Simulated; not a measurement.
# Simulated STM of 1T-SnSTe, 2 layers, AA, part 2 of 3

Aim: Tersoff-Hamann images and vacuum spectra of 1T-SnSTe, 2 layers, AA.

Plane-wave DFT, PBE-D3(BJ), built-in PAW (the session's first sound run).

So far. Step 2 (Relaxing the slab): The lattice constant a goes from 3.742 to 3.852 Å.

### Step 3. Band densities for the images

This step: plane-wave DFT, PBE-D3(BJ), built-in PAW; Tersoff-Hamann images.

In the Tersoff-Hamann model the current follows the density of the states between the Fermi level and the bias, at the tip's place. That density is a faint tail, so the mesh is dense, empty bands are added and converged tightly, and narrow windows give the spectrum.

The cell differs from the one that the last finished run ended in (c 47.011 → 26.556 Å).

The input, input.yaml:

```yaml
crystal:
  lattice:
    - [3.8521342431, 0.0, 0.0]
    - [-1.9260671216, 3.3360461133, 0.0]
    - [0.0, 0.0, 26.5558714174]
  atoms:
    - { symbol: Te, position: [0.6666666667, 0.3333333333, 0.3200798749] }
    - { symbol: Sn, position: [0.0, 0.0, 0.3911602761] }
    - { symbol: S, position: [0.3333333333, 0.6666666667, 0.4454784965] }
    - { symbol: Te, position: [0.6666666667, 0.3333333333, 0.5543707944] }
    - { symbol: Sn, position: [0.0, 0.0, 0.6260521874] }
    - { symbol: S, position: [0.3333333333, 0.6666666667, 0.6799201251] }
kpoints:
  mp_grid: { grid: [18, 18, 1] }
hamiltonian:
  xc: pbe
  dispersion: d3bj
scf:
  occupations: { method: fermi_dirac, width: 0.05 }
  convergence: { dr2_threshold: 1.0e-09 }
  n_extra_bands: 13
efield:
  axis: 3
  dipole_correction: true
  ramp_position: 0.97
  ramp_width: 0.06
output:
  band_densities:
    - { e_range: [-1.0, 0] }
    - { e_range: [-1.5, 0] }
    - { e_range: [-2.5, 0] }
    - { e_range: [0, 1.0] }
    - { e_range: [0, 1.5] }
    - { e_range: [0, 2.5] }
    - { e_range: [-3.0, -2.8] }
    - { e_range: [-2.8, -2.6] }
    - { e_range: [-2.6, -2.4] }
    - { e_range: [-2.4, -2.2] }
    - { e_range: [-2.2, -2.0] }
    - { e_range: [-2.0, -1.8] }
    - { e_range: [-1.8, -1.6] }
    - { e_range: [-1.6, -1.4] }
    - { e_range: [-1.4, -1.2] }
    - { e_range: [-1.2, -1.0] }
    - { e_range: [-1.0, -0.8] }
    - { e_range: [-0.8, -0.6] }
    - { e_range: [-0.6, -0.4] }
    - { e_range: [-0.4, -0.2] }
    - { e_range: [-0.2, 0.0] }
    - { e_range: [0.0, 0.2] }
    - { e_range: [0.2, 0.4] }
    - { e_range: [0.4, 0.6] }
    - { e_range: [0.6, 0.8] }
    - { e_range: [0.8, 1.0] }
    - { e_range: [1.0, 1.2] }
    - { e_range: [1.2, 1.4] }
    - { e_range: [1.4, 1.6] }
    - { e_range: [1.6, 1.8] }
    - { e_range: [1.8, 2.0] }
    - { e_range: [2.0, 2.2] }
    - { e_range: [2.2, 2.4] }
    - { e_range: [2.4, 2.6] }
    - { e_range: [2.6, 2.8] }
    - { e_range: [2.8, 3.0] }
  band_residual_tolerance: 0.0001
  dos: { projected: true, e_range: [-5, 4] }
  write_potential: true
  write_density: true
  volumetric_format: npy
```

Started as:

```sh
$ dft run input.yaml --threads 2 --pin off --max-ram 3072MiB --backend cpu --events-out ev --progress --plain --runs-dir out
```

Numbers of over 12 decimals in the logs are rounded to 6 here.

Log:

```text
[...]
Crystal: 6 atoms, lattice volume = 341.267 Å³
Basis set: ecut = 420 eV, 6689 PW (Γ)
Bands: 49, of which v1, the nominal top of the filled ones, is band 36 counted from 1 (35 counted from 0)
Symmetry: 6 space group operations
[...]
k-points: 37 of 324 (time reversal used)
[...]
SCF iter   1: F=—  HF=-27815.272004 eV  |F-HF|=—  |Δ(HF+E_count)|=         —  Δρ=3.57e-3  dr2=1.10e0  ethr=1.77e-3  p=-0.112 e·Å  D=-5.91e-2 V/Å  ΔV_dip=1.57 eV  dr2_dipole=6.73e-1  V_vac-E_F(+/−)=5.88/4.31 eV  ⟨swp⟩=9.2  Hψ=9143  notcnv=0  defer=78
efield: sawtooth ramp at fractional position 0.9700 (set: `efield.ramp_position`, or a place that a band, a saddle search or an elastic batch's reference lends), width 0.0600; the density the first Hamiltonian is built on has a dipole p = -0.112 e·Å; the dipole correction subtracts the counter field D = -5.91e-2 V/Å, which shifts the + side's vacuum level by +1.57 eV against the − side's; the planar-averaged density in the ramp window peaks in size at 1.3e-5 e/Å³
[...]
SCF iter   2: F=—  HF=-27815.265416 eV  |F-HF|=—  |Δ(HF+E_count)|=   6.59e-3  Δρ=3.60e-3  dr2=9.05e-1  ethr=1.52e-3  p=-0.005 e·Å  D=-2.40e-3 V/Å  ΔV_dip=0.06 eV  dr2_dipole=5.82e-1  V_vac-E_F(+/−)=5.17/5.11 eV  ⟨swp⟩=3.0  Hψ=2586  notcnv=0  defer=153
[...]
SCF iter  10: F=-27815.217974 eV  HF=-27815.217974 eV  |F-HF|=1.64e-10  |Δ(HF+E_count)|=  7.17e-10  Δρ=1.13e-7  dr2=4.31e-11  ethr=1.39e-12  p=-0.054 e·Å  D=-2.87e-2 V/Å  ΔV_dip=0.76 eV  dr2_dipole=7.13e-12  V_vac-E_F(+/−)=5.49/4.73 eV  ⟨swp⟩=5.4  Hψ=4158  notcnv=0
SCF 1 converged in 10 iterations: F = -27815.217974 eV  dr2 = 4.31e-11
[...]
WARN: The output density's exchange-correlation potential varies sharply where the density is thin. Do not read a vacuum level from v_tot or v_xc, or from such a field of the output density. On a cell that repeats whose density bears no net charge and no dipole along the vacuum's axis use v_es (v_loc + v_h of the components); under efield.dipole_correction with no amplitude use v_es + v_field, which holds any externa [...]
SCF converged after 10 iterations
Free energy (F): -27815.217974 eV
[...]
Internal energy: -27815.200051 eV  (E = F + TS)
E sigma→0 (E₀):  -27815.209013 eV
Entropy (-TS):   -0.017923 eV (-2.987 meV/atom)
Fermi energy:    1.368317 eV
Dipole field:    D = -0.028731 V/Å  (p = -0.054185 e·Å, saw-weighted, corrected)
Work function:   Φ+ = 5.4898 eV   Φ− = 4.7268 eV
Levels:          The Fermi level and band energies are counted from a zero that moves with the ramp; work functions are not
[...]
--- Band table (eV; the first three rows and the last of 37) ---
  k-point 0: bands = [... 32 lower, 1.5562, 1.5562, 1.6295, 1.6310, 1.6310, 2.3990, 4.2729, 4.5840, ... 9 higher]
  k-point 1: bands = [... 32 lower, 1.1904, 1.3305, 1.5120, 1.5909, 1.9032, 2.4907, 4.4495, 4.6267, ... 9 higher]
  k-point 2: bands = [... 32 lower, 0.5625, 0.7422, 1.3880, 1.4870, 2.2700, 2.6063, 4.4570, 4.5872, ... 9 higher]
  k-point 36: bands = [... 32 lower, -0.9811, -0.4941, -0.2110, 0.2438, 1.5528, 2.2291, 4.7153, 5.3018, ... 9 higher]
--- Band densities, each state counted as filled ---
  window                                       electrons  max residual (eV)  cut levels
  e_range: [-1, 0]                              2.462963             4.5e-6           0
  e_range: [-1.5, 0]                            5.382716             4.5e-6           0
  e_range: [-2.5, 0]                            9.617284             4.5e-6           0
  e_range: [0, 1]                               3.000000             4.6e-5           0
  e_range: [0, 1.5]                             4.006173             4.6e-5           0
  e_range: [0, 2.5]                             4.006173             4.6e-5           0
  e_range: [-3, -2.8]                           1.166667             3.8e-6           0
  e_range: [-2.8, -2.6]                         0.524691             3.8e-6           0
  e_range: [-2.6, -2.4]                         0.740741             4.0e-6           0
  e_range: [-2.4, -2.2]                         0.864198             4.3e-6           0
  e_range: [-2.2, -2]                           0.716049             4.2e-6           0
  e_range: [-2, -1.8]                           1.376543             4.3e-6           0
  e_range: [-1.8, -1.6]                         0.444444             4.2e-6           0
  e_range: [-1.6, -1.4]                         1.185185             4.2e-6           0
  e_range: [-1.4, -1.2]                         0.925926             4.0e-6           0
  e_range: [-1.2, -1]                           1.234568             4.2e-6           0
  e_range: [-1, -0.8]                           0.611111             3.9e-6           0
  e_range: [-0.8, -0.6]                         0.537037             4.2e-6           0
  e_range: [-0.6, -0.4]                         0.500000             4.3e-6           0
  e_range: [-0.4, -0.2]                         0.370370             4.2e-6           0
  e_range: [-0.2, 0]                            0.444444             4.5e-6           0
  e_range: [0, 0.2]                             0.561728             3.8e-5           0
  e_range: [0.2, 0.4]                           0.759259             4.6e-5           0
  e_range: [0.4, 0.6]                           0.518519             4.1e-5           0
  e_range: [0.6, 0.8]                           0.481481             3.5e-5           0
  e_range: [0.8, 1]                             0.679012             3.7e-5           0
  e_range: [1, 1.2]                             0.635802             3.6e-5           0
  e_range: [1.2, 1.4]                           0.370370             3.1e-5           0
  e_range: [1.4, 1.6]                           0.000000                  -           0
  e_range: [1.6, 1.8]                           0.000000                  -           0
  e_range: [1.8, 2]                             0.000000                  -           0
  e_range: [2, 2.2]                             0.000000                  -           0
  e_range: [2.2, 2.4]                           0.000000                  -           0
  e_range: [2.4, 2.6]                           0.000000                  -           0
  e_range: [2.6, 2.8]                           0.000000                  -           0
  e_range: [2.8, 3]                             0.098765             3.6e-5           0
```

Run time: 13 s. Hardware: 2 threads of AMD EPYC 9R45, shared host; peak memory 1 GiB; 26 s of CPU time.

Numbers from this step:

| Quantity | Value |
| --- | --- |
| energy at zero smearing | -27815.2090 eV |
| work function, upper face | 5.490 eV |
| work function, lower face | 4.727 eV |
| dipole along the normal | -0.05419 e·Å |
| decay constant at -1 V | 1.351 Å⁻¹ |
| decay constant at -1.5 V | 1.423 Å⁻¹ |
| decay constant at -2.5 V | 1.443 Å⁻¹ |
| decay constant at +1 V | 1.280 Å⁻¹ |
| decay constant at +1.5 V | 1.179 Å⁻¹ |
| decay constant at +2.5 V | 1.179 Å⁻¹ |
| step between the vacuum levels | 0.7630 eV |

Tip height over the top atom over a1 and a2. Constant current at the density 1.889e-05 e/Å^3, sample bias +1.5 V.

Values in Å, 12 rows by 16 columns, each cell a mean:
```
3.40 3.42 3.44 3.47 3.50 3.53 3.54 3.55 3.55 3.54 3.52 3.49 3.46 3.43 3.41 3.40
3.43 3.45 3.48 3.51 3.54 3.56 3.57 3.57 3.56 3.55 3.52 3.49 3.46 3.43 3.42 3.41
3.47 3.49 3.52 3.55 3.57 3.58 3.58 3.58 3.57 3.55 3.52 3.49 3.46 3.44 3.43 3.44
3.50 3.53 3.55 3.57 3.58 3.59 3.59 3.58 3.57 3.54 3.52 3.49 3.47 3.45 3.46 3.47
3.52 3.55 3.57 3.58 3.59 3.59 3.58 3.57 3.55 3.53 3.51 3.48 3.47 3.47 3.48 3.50
3.53 3.55 3.57 3.57 3.58 3.57 3.57 3.55 3.53 3.51 3.49 3.48 3.47 3.48 3.49 3.51
3.53 3.54 3.55 3.55 3.55 3.55 3.54 3.52 3.51 3.49 3.48 3.47 3.47 3.48 3.50 3.51
3.51 3.52 3.52 3.52 3.52 3.51 3.51 3.50 3.49 3.48 3.47 3.47 3.47 3.48 3.49 3.50
3.48 3.48 3.48 3.48 3.48 3.48 3.48 3.47 3.47 3.47 3.47 3.47 3.47 3.47 3.48 3.48
3.44 3.44 3.44 3.44 3.45 3.46 3.47 3.47 3.48 3.48 3.48 3.48 3.47 3.46 3.45 3.45
3.41 3.41 3.42 3.43 3.45 3.46 3.48 3.49 3.50 3.50 3.49 3.48 3.47 3.45 3.43 3.42
3.39 3.40 3.42 3.44 3.47 3.49 3.51 3.52 3.52 3.52 3.51 3.49 3.46 3.44 3.42 3.40
```
Columns: a1 from 0 to 0.963; rows upwards: a2 from 0 to 0.963.

Tip height over the top atom over a1 and a2. Constant current at the density 1.056e-05 e/Å^3, sample bias +1 V.

Values in Å, 12 rows by 16 columns, each cell a mean:
```
3.38 3.40 3.43 3.47 3.50 3.52 3.54 3.54 3.54 3.53 3.51 3.49 3.45 3.42 3.39 3.38
3.42 3.44 3.47 3.50 3.53 3.55 3.56 3.56 3.55 3.53 3.51 3.48 3.45 3.42 3.41 3.40
3.46 3.48 3.51 3.54 3.55 3.56 3.57 3.56 3.55 3.54 3.51 3.48 3.46 3.44 3.43 3.44
3.50 3.52 3.54 3.56 3.57 3.57 3.57 3.56 3.55 3.53 3.51 3.49 3.47 3.46 3.46 3.48
3.53 3.54 3.56 3.56 3.57 3.57 3.57 3.56 3.55 3.53 3.51 3.50 3.49 3.48 3.49 3.51
3.54 3.55 3.55 3.56 3.56 3.56 3.55 3.55 3.54 3.52 3.51 3.50 3.50 3.50 3.51 3.52
3.53 3.54 3.54 3.54 3.54 3.54 3.54 3.53 3.52 3.51 3.51 3.50 3.50 3.51 3.52 3.52
3.51 3.51 3.51 3.51 3.51 3.51 3.51 3.51 3.51 3.51 3.50 3.50 3.51 3.51 3.51 3.51
3.47 3.47 3.47 3.47 3.48 3.48 3.49 3.50 3.50 3.50 3.50 3.50 3.50 3.49 3.49 3.48
3.43 3.43 3.43 3.44 3.45 3.47 3.48 3.50 3.50 3.51 3.51 3.50 3.49 3.47 3.46 3.44
3.39 3.39 3.40 3.42 3.45 3.47 3.49 3.51 3.52 3.52 3.51 3.50 3.48 3.45 3.43 3.41
3.37 3.38 3.40 3.43 3.46 3.49 3.51 3.53 3.53 3.53 3.51 3.49 3.46 3.43 3.40 3.38
```
Columns: a1 from 0 to 0.963; rows upwards: a2 from 0 to 0.963.

Tip height over the top atom over a1 and a2. Constant current at the density 1.889e-05 e/Å^3, sample bias +2.5 V.

Values in Å, 12 rows by 16 columns, each cell a mean:
```
3.40 3.42 3.44 3.47 3.50 3.53 3.54 3.55 3.55 3.54 3.52 3.49 3.46 3.43 3.41 3.40
3.43 3.45 3.48 3.51 3.54 3.56 3.57 3.57 3.56 3.55 3.52 3.49 3.46 3.43 3.42 3.41
3.47 3.49 3.52 3.55 3.57 3.58 3.58 3.58 3.57 3.55 3.52 3.49 3.46 3.44 3.43 3.44
3.50 3.53 3.55 3.57 3.58 3.59 3.59 3.58 3.57 3.54 3.52 3.49 3.47 3.45 3.46 3.47
3.52 3.55 3.57 3.58 3.59 3.59 3.58 3.57 3.55 3.53 3.51 3.48 3.47 3.47 3.48 3.50
3.53 3.55 3.57 3.57 3.58 3.57 3.57 3.55 3.53 3.51 3.49 3.48 3.47 3.48 3.49 3.51
3.53 3.54 3.55 3.55 3.55 3.55 3.54 3.52 3.51 3.49 3.48 3.47 3.47 3.48 3.50 3.51
3.51 3.52 3.52 3.52 3.52 3.51 3.51 3.50 3.49 3.48 3.47 3.47 3.47 3.48 3.49 3.50
3.48 3.48 3.48 3.48 3.48 3.48 3.48 3.47 3.47 3.47 3.47 3.47 3.47 3.47 3.48 3.48
3.44 3.44 3.44 3.44 3.45 3.46 3.47 3.47 3.48 3.48 3.48 3.48 3.47 3.46 3.45 3.45
3.41 3.41 3.42 3.43 3.45 3.46 3.48 3.49 3.50 3.50 3.49 3.48 3.47 3.45 3.43 3.42
3.39 3.40 3.42 3.44 3.47 3.49 3.51 3.52 3.52 3.52 3.51 3.49 3.46 3.44 3.42 3.40
```
Columns: a1 from 0 to 0.963; rows upwards: a2 from 0 to 0.963.

Tip height over the top atom over a1 and a2. Constant current at the density 3.283e-06 e/Å^3, sample bias -1 V.

Ten even steps from '_' (3.40 Å) to '@' (3.58 Å):
```
______..::--====++****##########****++====--::..______
____..::--==++++**################**++++==--::..______
....::--==++++**####%%%%%%%%%%####**++++==--::....____
..::--==++++**##%%%%%%%%%%%%%%%%##**++++==--::........
::--==++++**##%%%%@@@@@@@@@@%%%%##**++++==--::........
--==++++**##%%%%@@@@@@@@@@@@%%%%##**++++==--::::::::::
====++**##%%%%@@@@@@@@@@@@@@%%%%##**++====--::::::::--
==++**##%%%%@@@@@@@@@@@@@@@@%%%%##**++====--::::::--==
++**####%%@@@@@@@@@@@@@@@@@@%%####**++==------------==
++**##%%%%@@@@@@@@@@@@@@@@%%%%##**++++==----------==++
**####%%%%@@@@@@@@@@@@@@%%%%####**++====--------====++
**####%%%%@@@@@@@@@@@@%%%%####**++++====------====++++
**####%%%%@@@@@@@@@@%%%%####****++====--------====++**
**####%%%%%%%%%%%%%%%%####****++====----------====++**
**######%%%%%%%%%%######****++++==------------==++++**
****################****++++======----------======++++
++******************++++++====----------------====++++
++++++++++++++++++++++======------------------======++
====++++++++++============--------------------========
==================----------------------------------==
------------------------------------------------------
::::::::::::::::::--------------==--------------::::::
............::::::------================------::::::..
..____......::::::----========++========----::::::....
________....::::----====++++++++++++====----::::....__
________....::--====++++++******++++++====--::....____
______....::--====++++************++++====--::....____
```
Columns: a1 from 0 to 0.963; rows upwards: a2 from 0 to 0.963.

Density over a1 and a2. Constant height 3.5 Å over the top atom, sample bias -1.5 V.

Values in units of 1e-5 e/Å³, 12 rows by 16 columns, each cell a mean:
```
1.0 1.1 1.2 1.4 1.5 1.7 1.8 1.8 1.8 1.7 1.6 1.4 1.3 1.2 1.1 1.0
1.1 1.3 1.4 1.7 1.9 2.0 2.1 2.1 2.1 1.9 1.7 1.5 1.3 1.2 1.1 1.1
1.3 1.5 1.7 2.0 2.2 2.3 2.4 2.3 2.2 2.0 1.7 1.5 1.3 1.1 1.1 1.1
1.4 1.7 1.9 2.2 2.4 2.5 2.5 2.3 2.1 1.9 1.6 1.4 1.2 1.1 1.1 1.2
1.6 1.8 2.1 2.3 2.4 2.5 2.4 2.2 1.9 1.6 1.4 1.2 1.1 1.1 1.2 1.3
1.6 1.9 2.1 2.2 2.3 2.2 2.1 1.9 1.6 1.4 1.2 1.0 1.0 1.0 1.2 1.4
1.6 1.8 1.9 2.0 2.0 1.9 1.7 1.5 1.3 1.1 1.0 0.9 0.9 1.0 1.2 1.4
1.5 1.6 1.7 1.7 1.6 1.5 1.4 1.2 1.1 1.0 0.9 0.9 0.9 1.0 1.2 1.3
1.3 1.4 1.4 1.4 1.3 1.2 1.1 1.0 1.0 0.9 0.9 0.9 1.0 1.1 1.1 1.2
1.2 1.2 1.2 1.2 1.1 1.1 1.1 1.0 1.0 1.0 1.0 1.0 1.0 1.1 1.1 1.2
1.1 1.1 1.1 1.1 1.1 1.1 1.2 1.2 1.2 1.2 1.2 1.2 1.1 1.1 1.1 1.1
1.0 1.0 1.1 1.2 1.2 1.3 1.4 1.5 1.5 1.5 1.4 1.3 1.2 1.1 1.1 1.0
```
Columns: a1 from 0 to 0.963; rows upwards: a2 from 0 to 0.963.

The local density of states 4 A over the top atom by energy, zero at the Fermi level; values in e/(Å³ eV):

```
energy (eV)  mean over the cell  over S (atom 6)  over Sn (atom 5)  over Te (atom 4)
      -2.90              2.7e-6           5.1e-6            1.2e-6            2.0e-6
      -2.50              2.3e-6           3.2e-6            1.8e-6            2.0e-6
      -2.10              2.6e-6           3.8e-6            1.9e-6            2.0e-6
      -1.70              1.5e-6           2.2e-6            1.2e-6            1.2e-6
      -1.30              3.4e-6           6.1e-6            2.6e-6            1.8e-6
      -0.90              1.2e-6           1.7e-6            1.1e-6            8.7e-7
      -0.50              8.7e-7           1.0e-6            7.9e-7            7.9e-7
      -0.10              6.8e-7           7.1e-7            4.8e-7            8.5e-7
       0.10              1.5e-6           2.0e-6            3.8e-7            2.0e-6
       0.50              4.0e-6           4.3e-6            3.2e-6            4.3e-6
       0.90              4.8e-6           5.3e-6            4.7e-6            4.4e-6
       1.30              9.3e-6           1.1e-5            8.5e-6            8.1e-6
       1.70                   0                0                 0                 0
       2.10                   0                0                 0                 0
       2.50                   0                0                 0                 0
       2.90              6.6e-6           7.0e-6            6.5e-6            6.4e-6
```

States from -2.5 to 0 eV. The planar mean of the window's density by height over the top atom:

```
height over the top atom (Å)  planar mean of the window's density (e/Å³)
                        1.50                                     0.00847
                        1.75                                     0.00421
                        2.00                                     0.00207
                        2.25                                     0.00102
                        2.50                                      5.0e-4
                        2.75                                      2.4e-4
                        3.00                                      1.2e-4
                        3.25                                      5.8e-5
                        3.50                                      2.8e-5
                        3.75                                      1.4e-5
                        4.00                                      6.6e-6
                        4.25                                      3.2e-6
                        4.50                                      1.6e-6
                        4.75                                      7.6e-7
                        5.00                                      3.7e-7
                        5.25                                      1.8e-7
                        5.50                                      8.9e-8
                        5.75                                      4.4e-8
                        6.00                                      2.1e-8
                        6.25                                      1.1e-8
                        6.50                                      5.2e-9
                        6.75                                      2.6e-9
                        7.00                                      1.3e-9
```

Projected DOS per atom over height of the atomic layer and energy from the Fermi level. Layers: Te Sn S Te Sn S from below.

Ten even steps from '_' (0.00 states/eV) to '@' (1.74 states/eV), each cell a mean:
```
::%%..::##::
::%%::::%%::
..--________
____________
____________
____________
__......::..
----------::
----::::::::
--....--....
--____==____
++__..**__..
##__==@@__==
**__==**__++
@@..++++..**
==..++::..**
--::**--::%%
----##----%%
----##--::++
::::++::::==
::::--::::--
::------::::
```
Columns: height of the atomic layer (Å) from 8.5 to 18.1 (not evenly spaced); rows upwards: energy from the Fermi level (eV) from -4.97 to 3.92.

Band density in the ca plane at fractional y = 0.000, with atoms of Sn within 0.2 Å of it.

Ten steps, logarithmic in the rise over the least value, from '0' (0.000 Å⁻³) to '9' (0.072 Å⁻³), each cell a mean:
```
00000000000000012334455555543211123344555665
00000000000000123456666655543221134667776555
00000000000000124678887665444433246788877653
00000000000000135789987654345554357899987533
00000000000000235799997643456654357999986422
00000000000000135789997643356654357899986532
00000000000000135688987654445543346899887643
00000000000000124567777665543332235677777654
00000000000000012345566655543211123555666555
00000000000000011223345555543110012333455665
```
Columns run along c (16.0 Å, from fractional 0.05 to 0.66 of the cell), rows up along a (3.9 Å). Atoms in or near the plane, at fractional coordinates: Sn at (0.39, 0.00), Sn at (0.63, 0.00).

Band density in the ca plane at fractional y = 0.000, with atoms of Sn within 0.2 Å of it.

Ten even steps from '0' (0.00 Å⁻³) to '9' (0.11 Å⁻³), each cell a mean:
```
00000000000000000111211000000000001112200000
00000000000001122221111000000012222211100000
00000000000012444432110110000124554321000110
00000000000124677531001121101247886421001221
00000000000125798531001222111258997420012222
00000000000125788531001222101258987420001222
00000000000013566431101111100135665421001111
00000000000011233321111000000123333321000000
00000000000000111111111000000001111111100000
00000000000000000111221000000000000123310000
```
Columns run along c (16.0 Å, from fractional 0.12 to 0.72 of the cell), rows up along a (3.9 Å). Atoms in or near the plane, at fractional coordinates: Sn at (0.39, 0.00), Sn at (0.63, 0.00).

(Part 2 of 3 ends here.)

[Logs are printed without paths, hosts, clocks, repeated set-up lines and the standing remarks that a program may print on its own settings, such as how far it seeks lower states.]

[Hosts, paths, dates, database ids (printed as entryN), source tags and the programs' standing remarks are cut or masked in the printed files.]
